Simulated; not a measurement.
# Phonon-limited resistivity of Dy (P6_3/mmc), part 2 of 3

The plan: relax Dy (P6_3/mmc), check its phonons, and, if the lattice is stable, compute its Eliashberg function and ρ(T).

DFT PBE, scalar-relativistic, plane waves, norm-conserving pseudopotentials, 4f of the trivalent lanthanide in the core.

So far. Step 2 (Relaxation): The largest force is now zero by symmetry and the largest stress component 0.038 GPa. Step 3 (Tight relaxation): The largest force is now zero by symmetry and the largest stress component 0.0038 GPa, small enough for phonons. The relaxed cell has a = 3.612, c = 5.601 Å (conventional setting).

**4. Phonons by linear response: q 2×2×2, k 6×6×4**

Couplings are defined for a stable lattice alone, so phonons come first.

Input file input.yaml:

```yaml
crystal:
  lattice:
    - [3.6118678537, 0.0, 0.0]
    - [-1.8059339268, 3.1279693164, 0.0]
    - [0.0, 0.0, 5.6012065872]
  atoms:
    - { symbol: Dy, position: [0.3333333333, 0.6666666667, 0.25] }
    - { symbol: Dy, position: [0.6666666667, 0.3333333333, 0.75] }
kpoints:
  mp_grid: { grid: [6, 6, 4] }
hamiltonian:
  xc: pbe
  pseudopotentials:
    kind: nc
    paw: { Dy: "pseudopotentials/pbe/nc/lanthanide_3plus/Dy.nc.paw" }
scf:
  occupations: { method: methfessel_paxton, width: 0.2 }
output:
  eigenvalues: true
phonons:
  method: dfpt
  qmesh: [2, 2, 2]
  temperatures: { t_max: 1000, t_step: 50 }
  qpath:
    path:
      - [[0.0, 0.0, 0.0], [0.5, 0.0, 0.0], [0.33333333, 0.33333333, 0.0], [0.0, 0.0, 0.0], [0.0, 0.0, 0.5], [0.5, 0.0, 0.5], [0.33333333, 0.33333333, 0.5], [0.0, 0.0, 0.5]]
      - [[0.5, 0.0, 0.5], [0.5, 0.0, 0.0]]
      - [[0.33333333, 0.33333333, 0.5], [0.33333333, 0.33333333, 0.0]]
    npoints: 10
```

Started as:

```bash
$ dft run input.yaml --threads 4 --pin off --max-ram 10240MiB --backend cpu --events-out ev --progress --plain --runs-dir out
```

Numbers of over 12 decimals in the logs are rounded to 6 here.

The program printed:

```text
[...]
Crystal: 2 atoms, lattice volume = 63.281 Å³
Basis set: ecut = 625.861884 eV, 2261 PW (Γ), exchange–correlation on 60×60×96 points (8 copies of the dense FFT grid, shifted against one another)
Bands: 15, of which v1, the nominal top of the filled ones, is band 11 counted from 1 (10 counted from 0)
Symmetry: 24 space group operations
k-points: 21 of 144
[...]
SCF iter   1: F=—  HF=-2362.321524 eV  |F-HF|=—  |Δ(HF+E_count)|=         —  Δρ=1.20e-2  dr2=1.36e-1  ethr=3.10e-3  ⟨swp⟩=5.9  Hψ=1593  notcnv=0
[...]
SCF iter   8: F=-2362.290779 eV  HF=-2362.290779 eV  |F-HF|=1.82e-12  |Δ(HF+E_count)|=  8.50e-11  S|Δr|=    0.00e0  Δρ=1.24e-7  dr2=5.69e-12  ethr=1.00e-12  ⟨swp⟩=11.1  Hψ=2762  notcnv=0
SCF 1 converged in 8 iterations: F = -2362.290779 eV  dr2 = 5.69e-12
NSCF: frozen V_eff on 21 k-points
[...]
DFPT response loops at q = (0, 0, 0) (fractional): preconditioner auto → Kerker (q_TF=auto, 2.288 Å⁻¹) (partly filled bands, converged f_vac=0.000); β = 1.00, the filter's whole step (`scf.mixing.beta` (0.50) is not read by the response loops under this deck's `scf.mixing.preconditioner`; to damp them name `kerker` or `kerker_dos`, under which they read `scf.mixing.beta`, and type it under 1.00, their step now; both keys bind the ground state too); Broyden in place of MSR1
[...]
SCF converged after 8 iterations
Stability not checked: this state was not tested for a lower state beside it, because cold or Methfessel-Paxton smearing, or corrected tetrahedra, fill the levels in a way that the test cannot read (fill_not_monotonic; see scf.lower_state_search)
Free energy (F): -2362.290779 eV
[...]
Internal energy: -2362.279259 eV  (E = F + TS)
E sigma→0 (E₀):  -2362.287899 eV
Entropy (-TS):   -0.011520 eV (-5.760 meV/atom)
Fermi energy:    10.292570 eV
[...]
--- Band table (eV; the first three rows and the last of 21) ---
  k-point 0: bands = [... 7 lower, -12.6813, 5.1418, 8.0956, 11.5689, 12.0367, 12.0367, 12.5025, 12.7620]
  k-point 1: bands = [... 7 lower, -12.7534, 5.5988, 7.8174, 11.1487, 11.8524, 11.8524, 12.0730, 12.3981]
  k-point 2: bands = [... 7 lower, -12.7943, 6.7494, 6.7494, 11.2840, 11.2840, 11.9270, 11.9270, 11.9270]
  k-point 20: bands = [... 7 lower, -12.8071, 9.6707, 9.6707, 9.8490, 9.8490, 10.7961, 10.7961, 13.2351]
--- Phonons (Γ-DFPT): 2 representative perturbations + reference (Σ response iterations 5) ---
  ASR residual: 1.700e-4 → 0.000e0 eV/Å²; symmetrization residual: 1.514e-10 eV/Å²
  ASR residual per site (eV/Å²): 1.70e-4 1.70e-4
  Γ frequencies (cm⁻¹): 0.00 0.00 0.00 60.15 60.15 112.75
--- Phonons (arbitrary-q DFPT): 4 irreducible q on the 2×2×2 mesh ---
  q = [0.0000, 0.0000, 0.0000] (star 1, of the zone-centre solve; hermiticity 3.99e-11, symmetrization 1.99e-11): 0.00 0.00 0.00 60.15 60.15 112.75
  q = [0.0000, 0.0000, -0.5000] (star 1, 2 solved perturbations in 60 linear systems a pass and spin channel, the states on 39 of 144 k-point pairs; hermiticity 4.08e-9, symmetrization 2.04e-9, the responses' own estimated error 2.6e-4 eV/Å²): 47.12 47.12 47.12 47.12 82.47 82.47
  q = [0.0000, -0.5000, 0.0000] (star 3, 3 solved perturbations on 39 of 144 k-point pairs; hermiticity 7.87e-9, symmetrization 3.26e-10, the responses' own estimated error 2.3e-4 eV/Å²): 56.96 66.48 79.91 95.95 100.91 106.51
[...]
sum rule: each row above includes the acoustic sum rule's correction from the zone centre's row sums; it moved no ω² by more than (0.53 cm⁻¹)²
  mesh force constants: q→R imaginary residual 9.56e-18; ASR residual 1.700e-4 → 0.000e0 eV/Å²; symmetrization residual 4.441e-15 eV/Å²
  interpolated dispersion: 93 rows × 6 modes
  density of states and harmonic sums: on the 20×20×12 q-mesh, interpolated from the force constants of a 2×2×2 supercell (no non-analytic term)
  largest difference from the sums on the solved wave vectors: F 9.73e-2 eV, S 1.30e-4 and C_V 3.23e-5 eV/K
  zero-point energy: 0.027589 eV/cell   skipped modes (ω ≤ 0): 3   left out of the sums: 1.04e-4 of the cell's modes: C_V's classical limit lies that fraction below 3 k_B per atom; for a crystal, a wire or a layer, F and S can be off by more, and a phonons.interpolated_qmesh denser along its periods is the remedy for the sampling
```

Wall time 17 s (4 threads of Arm Neoverse V1, shared host); peak memory 0.54 GiB; 64 s of CPU time.

In the SCF lines HF is the Harris–Foulkes energy and dr2 the Hartree energy of the density residual, in eV; the loop may stop once dr2 is under the threshold and the program's other checks hold. Hψ counts applications of the Hamiltonian.

Numbers from this step:

* zero point energy: 0.02759 eV/cell
* share of imaginary modes in the plain interpolation between solved wavevectors: 0
* highest frequency, solved or plainly interpolated: 112.8 cm⁻¹
* Debye temperature (second moment): 143 K

Solved on the 2×2×2 mesh alone; all other wavevectors are interpolated. The phonon branches at the labelled points (cm⁻¹):

| point | branch 1 | branch 2 | branch 3 | branch 4 | branch 5 | branch 6 |
| --- | --- | --- | --- | --- | --- | --- |
| Γ | 0 | 0 | 0 | 60 | 60 | 113 |
| halfway | 40 | 42 | 53 | 82 | 83 | 112 |
| M | 57 | 66 | 80 | 96 | 101 | 106 |
| halfway | 67 | 74 | 84 | 93 | 100 | 102 |
| K | 80 | 89 | 89 | 90 | 90 | 97 |
| halfway | 49 | 49 | 59 | 86 | 86 | 110 |
| Γ | 0 | 0 | 0 | 60 | 60 | 113 |
| halfway | 27 | 27 | 46 | 57 | 57 | 105 |
| A | 47 | 47 | 47 | 47 | 82 | 82 |
| halfway | 59 | 59 | 60 | 60 | 86 | 86 |
| L | 62 | 62 | 71 | 71 | 94 | 94 |
| halfway | 59 | 59 | 76 | 76 | 93 | 93 |
| H | 58 | 58 | 80 | 80 | 93 | 93 |
| halfway | 59 | 59 | 65 | 65 | 87 | 87 |
| A | 47 | 47 | 47 | 47 | 82 | 82 |
| jump to L | 62 | 62 | 71 | 71 | 94 | 94 |
| halfway | 58 | 61 | 75 | 91 | 95 | 100 |
| M | 57 | 66 | 80 | 96 | 101 | 106 |
| jump to H | 58 | 58 | 80 | 80 | 93 | 93 |
| halfway | 72 | 72 | 78 | 91 | 94 | 94 |
| K | 80 | 89 | 89 | 90 | 90 | 97 |

The phonon branches as a text plot (rows in cm⁻¹):

```
    110 |*******         *******
    106 |       ***     *       *                          **
    101 |       ****   *                                  * *
     96 |     ***** *****        *                      *****  **
     92 |     **   ******               **********      * *  ****
     87 |    *     ****  *        *   **          ***         * *
     82 |       *** ****  *        ***         *     *** *  ** *
     77 |   *      ** ***         *          ** *          * ****
     73 |  *   *  **   *   *             ****    *      * *
     68 |     * **      *   *           *         *     **  * *
     63 |**  * *  *     *    *   *     *****       *    ** *
     59 |       **       *    ***     **    *********   ******
     54 |     **                 *   *               *
     49 |    **          **       ***                 **
     45 |   **                  * *
     40 |                 *
     35 |  **              *     *
     31 |                  *
     26 |  *                *   *
     21 | *                 *  *
     16 | *
     12 |*                   * *
      7 |*
      2 |                     *
         Γ      M    K        Γ   A       L    H       A|L M|H  K
```

Lowest modes at the softest wavevector of the mesh. Modes at q = (0.000, 0.000, 0.500):

| mode | frequency (cm⁻¹) |
| --- | --- |
| 1 | 47.1 |
| 2 | 47.1 |
| 3 | 47.1 |
| 4 | 47.1 |
| 5 | 82.5 |
| 6 | 82.5 |

Displacements in mode 4 (47.1 cm⁻¹), the largest set to 1, in the home cell (x, y, z of the real part, then of the imaginary part):
```
Dy1  0.00 -0.03  0.00  0.00  0.11  0.00
Dy2 -0.87 -0.60  0.00 -0.48  0.70  0.00
```

Displacements in mode 5 (82.5 cm⁻¹), the largest set to 1, in the home cell:
```
Dy1 0.00 0.00 1.00
Dy2 0.00 0.00 0.56
```

Among the solved wavevectors the lowest mode, translations apart, is 47.1 cm⁻¹, so these are real on this k mesh.

**5. Coupling and resistivity: q 2×2×2, k 6×6×4, scattering 8×8×8**

The cheapest meshes give a first estimate and the cost of a run.

input.yaml, as its differences from that of step 4:

```diff
@@ -29 +29,6 @@
     npoints: 10
+  electrical_resistivity:
+    mesh: [8, 8, 8]
+    temperatures: [20.0, 50.0, 80.0, 100.0, 150.0, 200.0, 273.0, 300.0, 400.0, 500.0, 600.0, 800.0]
+  superconductivity: { mesh: [8, 8, 8], eliashberg_equations: false }
+  electron_occupations: "off"
```

The program printed:

```text
[...]
Crystal: 2 atoms, lattice volume = 63.281 Å³
Basis set: ecut = 625.861884 eV, 2261 PW (Γ), exchange–correlation on 60×60×96 points (8 copies of the dense FFT grid, shifted against one another)
Bands: 15, of which v1, the nominal top of the filled ones, is band 11 counted from 1 (10 counted from 0)
Symmetry: 24 space group operations
k-points: 21 of 144
[...]
SCF iter   1: F=—  HF=-2362.321524 eV  |F-HF|=—  |Δ(HF+E_count)|=         —  Δρ=1.20e-2  dr2=1.36e-1  ethr=3.10e-3  ⟨swp⟩=5.9  Hψ=1593  notcnv=0
[...]
SCF iter   8: F=-2362.290779 eV  HF=-2362.290779 eV  |F-HF|=1.82e-12  |Δ(HF+E_count)|=  8.50e-11  S|Δr|=    0.00e0  Δρ=1.24e-7  dr2=5.69e-12  ethr=1.00e-12  ⟨swp⟩=11.1  Hψ=2762  notcnv=0
SCF 1 converged in 8 iterations: F = -2362.290779 eV  dr2 = 5.69e-12
[...]
SCF iter   1: F=—  HF=-2362.321524 eV  |F-HF|=—  |Δ(HF+E_count)|=         —  Δρ=1.20e-2  dr2=1.36e-1  ethr=3.10e-3  ⟨swp⟩=5.9  Hψ=1593  notcnv=0
[...]
SCF iter   8: F=-2362.290779 eV  HF=-2362.290779 eV  |F-HF|=1.82e-12  |Δ(HF+E_count)|=  1.06e-10  S|Δr|=    0.00e0  Δρ=1.24e-7  dr2=5.69e-12  ethr=1.00e-12  ⟨swp⟩=2.9  Hψ=1361  notcnv=0
SCF 2 converged in 8 iterations: F = -2362.290779 eV  dr2 = 5.69e-12
[...]
SCF converged after 8 iterations
[...]
Free energy (F): -2362.290779 eV
[...]
Internal energy: -2362.279259 eV  (E = F + TS)
E sigma→0 (E₀):  -2362.287899 eV
Entropy (-TS):   -0.011520 eV (-5.760 meV/atom)
Fermi energy:    10.292570 eV
[...]
--- Band table (eV; the first three rows and the last of 21) ---
  k-point 0: bands = [... 7 lower, -12.6813, 5.1418, 8.0956, 11.5689, 12.0367, 12.0367, 12.5025, 12.7620]
  k-point 1: bands = [... 7 lower, -12.7534, 5.5988, 7.8174, 11.1487, 11.8524, 11.8524, 12.0730, 12.3981]
  k-point 2: bands = [... 7 lower, -12.7943, 6.7494, 6.7494, 11.2840, 11.2840, 11.9270, 11.9270, 11.9270]
  k-point 20: bands = [... 7 lower, -12.8071, 9.6707, 9.6707, 9.8490, 9.8490, 10.7961, 10.7961, 13.2351]
[...]
ASR residual: 1.248e-4 → 0.000e0 eV/Å²; symmetrization residual: 1.514e-10 eV/Å²
  ASR residual per site (eV/Å²): 1.25e-4 1.25e-4
  Γ frequencies (cm⁻¹): 0.00 0.00 0.00 60.15 60.15 112.75
--- Phonons (arbitrary-q DFPT): 4 irreducible q on the 2×2×2 mesh ---
[...]
interpolated dispersion: 93 rows × 6 modes
[...]
--- Electrical resistivity: potentials and phonons of a 2×2×2 supercell ---
  scattering by harmonic phonons alone, with no dipole-dipole term; scattering by other electrons, impurities, surfaces and spin disorder is left out, and so is spin–orbit coupling
  the resistivity is that of a variational response, whose dependence on the energy is improved iteratively
  at the Fermi level of each mesh (of a tensor a third of its trace):
           mesh   spin    states/(eV spin)  plasma energy (eV)         λ      λ_tr    ħω_log (meV)
          8×8×8                     1.8416              4.2092    0.7336    0.7910           8.304
          4×4×4                     2.0286              4.0864    0.7962    0.9115           8.698
  resistivity on the deck's mesh, µΩ·cm:
     T (K)       trace/3  mesh converged            xx            yy            zz    lowest order   relaxation time
     20.00     4.8121e-1              no     5.5735e-1     5.5735e-1     3.2893e-1       7.3836e-1         4.9780e-1
     50.00      6.2143e0              no      7.1391e0      7.1391e0      4.3647e0        6.7364e0          6.0269e0
     80.00      1.2836e1              no      1.4742e1      1.4742e1      9.0221e0        1.3335e1          1.2371e1
    100.00      1.7050e1              no      1.9591e1      1.9591e1      1.1969e1        1.7601e1          1.6422e1
    150.00      2.7171e1              no      3.1280e1      3.1280e1      1.8953e1        2.7935e1          2.6163e1
    200.00      3.7023e1              no      4.2725e1      4.2725e1      2.5618e1        3.8039e1          3.5650e1
    273.00      5.1317e1              no      5.9449e1      5.9449e1      3.5052e1        5.2732e1          4.9414e1
    300.00      5.6607e1              no      6.5674e1      6.5674e1      3.8475e1        5.8194e1          5.4508e1
    400.00      7.6393e1              no      8.9069e1      8.9069e1      5.1040e1        7.8667e1          7.3558e1
    500.00      9.6444e1              no      1.1293e2      1.1293e2      6.3473e1        9.9577e1          9.2857e1
    600.00      1.1670e2              no      1.3713e2      1.3713e2      7.5843e1        1.2091e2          1.1234e2
    800.00      1.5750e2              no      1.8590e2      1.8590e2      1.0070e2        1.6455e2          1.5153e2
  mean free path at 20 K (of a tensor a third of its trace): 291 nm by what each carries, 222 by the Fermi surface alone
  Hall coefficient in a weak field at 20 K (a third of the trace): -1.361e-10 m³/C (how far it moves between the two finest meshes is not known); by each state's relaxation time: -1.461e-10 m³/C; by a constant relaxation time: -9.427e-11 m³/C
[...]
the resistivity times a path that all electrons share, by the Fermi surface of the deck's mesh alone (a third of the trace): 1.074e-15 Ω·m²
  not converged in the mesh (λ; λ_tr; the resistivity at 20 K by 62.20 %; the resistivity at 50 K by 88.23 %; the resistivity at 80 K by 92.37 %; the resistivity at 100 K by 94.31 %; the resistivity at 150 K by 96.93 %; the resistivity at 200 K by 97.03 %; the resistivity at 273 K by 94.52 %; the resistivity at 300 K by 93.75 %; the resistivity at 400 K by 87.61 %; the resistivity at 500 K by 81.12 %; the resistivity [...]
  vibrations of 8 cells: unjudged by the run; compare a larger repeat
  the changes of the potential over all sites missed a rigid shift's by 0.00 % (the site terms' by 0.00 %)
  between the force constants' wavevectors the phonons are obtained by Fourier interpolation alone: phonons.electron_occupations is off
--- Superconductivity: potentials and phonons of a 2×2×2 supercell ---
  pairing by harmonic phonons, in the closed forms alone; spin fluctuations are left out, and so is spin–orbit coupling
           mesh         λ    ħω_log (meV)  μ* declared at (meV)
          8×8×8    0.7336           8.304                8.953
          4×4×4    0.7962           8.698                9.254
  λ by the species' shares of the modes' patterns: Dy 0.7336
  transition temperature on the deck's mesh (K), isotropic and anisotropic, restricted to the Fermi surface (FSR) and over the full bandwidth (FBW), and the last with the density of states resolved in a narrower window:
        μ*   McMillan   Allen–Dynes      iso. FSR      iso. FBW    aniso. FSR    aniso. FBW  narrow window
      0.08      4.326         4.499             -             -             -             -              -
      0.10      3.744         3.881             -             -             -             -              -
      0.12      3.192         3.299             -             -             -             -              -
      0.13      2.928         3.023             -             -             -             -              -
      0.14      2.674         2.757             -             -             -             -              -
      0.16      2.194         2.257             -             -             -             -              -
      0.20      1.367         1.401             -             -             -             -              -
  not judged without the Eliashberg equations: between neighbouring meshes, the two finest first, λ moves by 8.53 %
  vibrations of 8 cells: unjudged by the run; compare a larger repeat
[...]
```

Run time: 77 s. Hardware: 4 threads; peak memory 1 GiB; 4.9 min of CPU time.

Numbers from this step:

| Item | Value |
| --- | --- |
| resistivity at 300 K | 56.61 μΩ cm, mean of the axes |
| coupling constant λ | 0.7336 |
| density of states at the Fermi level | 1.842 states/eV a spin and cell |
| log mean phonon energy ħω_log | 8.304 meV |
| transport coupling constant λ_tr | 0.7894, 0.7894, 0.7942 (xx, yy, zz) |
| Drude plasma energy | 3.831, 3.831, 4.878 eV (xx, yy, zz) |
| resistivity times mean free path | 12.58, 12.58, 7.049 × 10⁻¹⁶ Ω m² (xx, yy, zz) |
| second-moment phonon energy ħω₂ | 8.953 meV |
| coupling λ by branch | 0.17, 0.148, 0.125, 0.115, 0.0959, 0.0801 (branches by rank of frequency) |

Phonon-limited, linearised Boltzmann equation on a 8x8x8 mesh. Table of resistivity by temperature; values in μΩ cm:

| temperature (K) | along x | along z |
| --- | --- | --- |
| 20 | 0.557 | 0.329 |
| 50 | 7.14 | 4.37 |
| 80 | 14.7 | 9.02 |
| 100 | 19.6 | 12.0 |
| 150 | 31.3 | 18.9 |
| 200 | 42.7 | 25.6 |
| 273 | 59.5 | 35.0 |
| 300 | 65.7 | 38.5 |
| 400 | 89.1 | 51.0 |
| 500 | 113 | 63.5 |
| 600 | 137 | 75.8 |
| 800 | 186 | 101 |

By its own test the run is not converged in the mesh. λ = 0.734 and 56.6 μΩ cm at 300 K. The run's own test puts 94 % between its two finest meshes on the component of the resistivity at 300 K that moves most, so it is not converged. By the run's own test λ moves by 9 % between its two finest scattering meshes.

[end of part 2 of 3]

[Logs are printed without paths, hosts, clocks, repeated set-up lines and the standing remarks that a program may print on its own settings, such as how far it seeks lower states.]

[Hosts, paths, dates, database ids (printed as entryN), source tags and the programs' standing remarks are cut or masked in the printed files.]
